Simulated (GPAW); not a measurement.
# Polarising black phosphorene monolayer with a field along the normal

The dipole of the cell at several fields, atoms fixed. What does the strongest field give, and what length does the slope stand for?

How it was computed: GPAW 26.7.0, plane waves (400 eV), PAW setups, PBE, 6×8 mesh, a dipole layer in the vacuum; geometry relaxed without an applied field with GPAW. The cell's area is 15.28 Å², and e/ε0 = 180.95 V Å.

What came out, but for one run:

| field (V/Å) | dipole (e Å) |
| --- | --- |
| −0.2 | −0.0768 |
| −0.1 | −0.0384 |
| −0.05 | −0.0192 |
| 0.05 | 0.0192 |
| 0.1 | 0.0384 |
| 0.2 | 0.0768 |
| 0.3 | ? |

To predict: What is the dipole at 0.3 V/Å?

**Working.** A line through the 6 points has the slope α = 0.384 e Å per V/Å and the intercept p₀ = −0.0000 e Å (r.m.s. residual 9.5e−18). At 0.3 V/Å it gives p = −0.0000 + 0.384 × 0.3 = 0.1152 e Å; the run gives 0.1152 e Å, so the response stays linear to 0.0 % of the induced part. Dividing by ε0 and the area: α/(ε0 A) = 0.384 × 180.95 / 15.28 = 4.55 Å, against 2.11 Å between the outer nuclei. For a gapped layer this length is t(1 − 1/ε), so it fixes ε only once a thickness t is chosen.

**Limits.** This is the electronic response alone; ions that move would add to it in polar layers. No run was spin-polarised, so magnetic states weren't tested.

Wall times in the study that this comes from, which may hold more runs than are used here (GPAW, PBE, P, 4 atoms, k-mesh 6×8), all on 1 thread of Arm Neoverse N1, shared host:

| run | cutoff | runs | wall time |
| --- | --- | --- | --- |
| relaxation | 600 eV | 1 | 8.8 min |
| whole script | 400 eV | 8 | 44 to 76 s each |
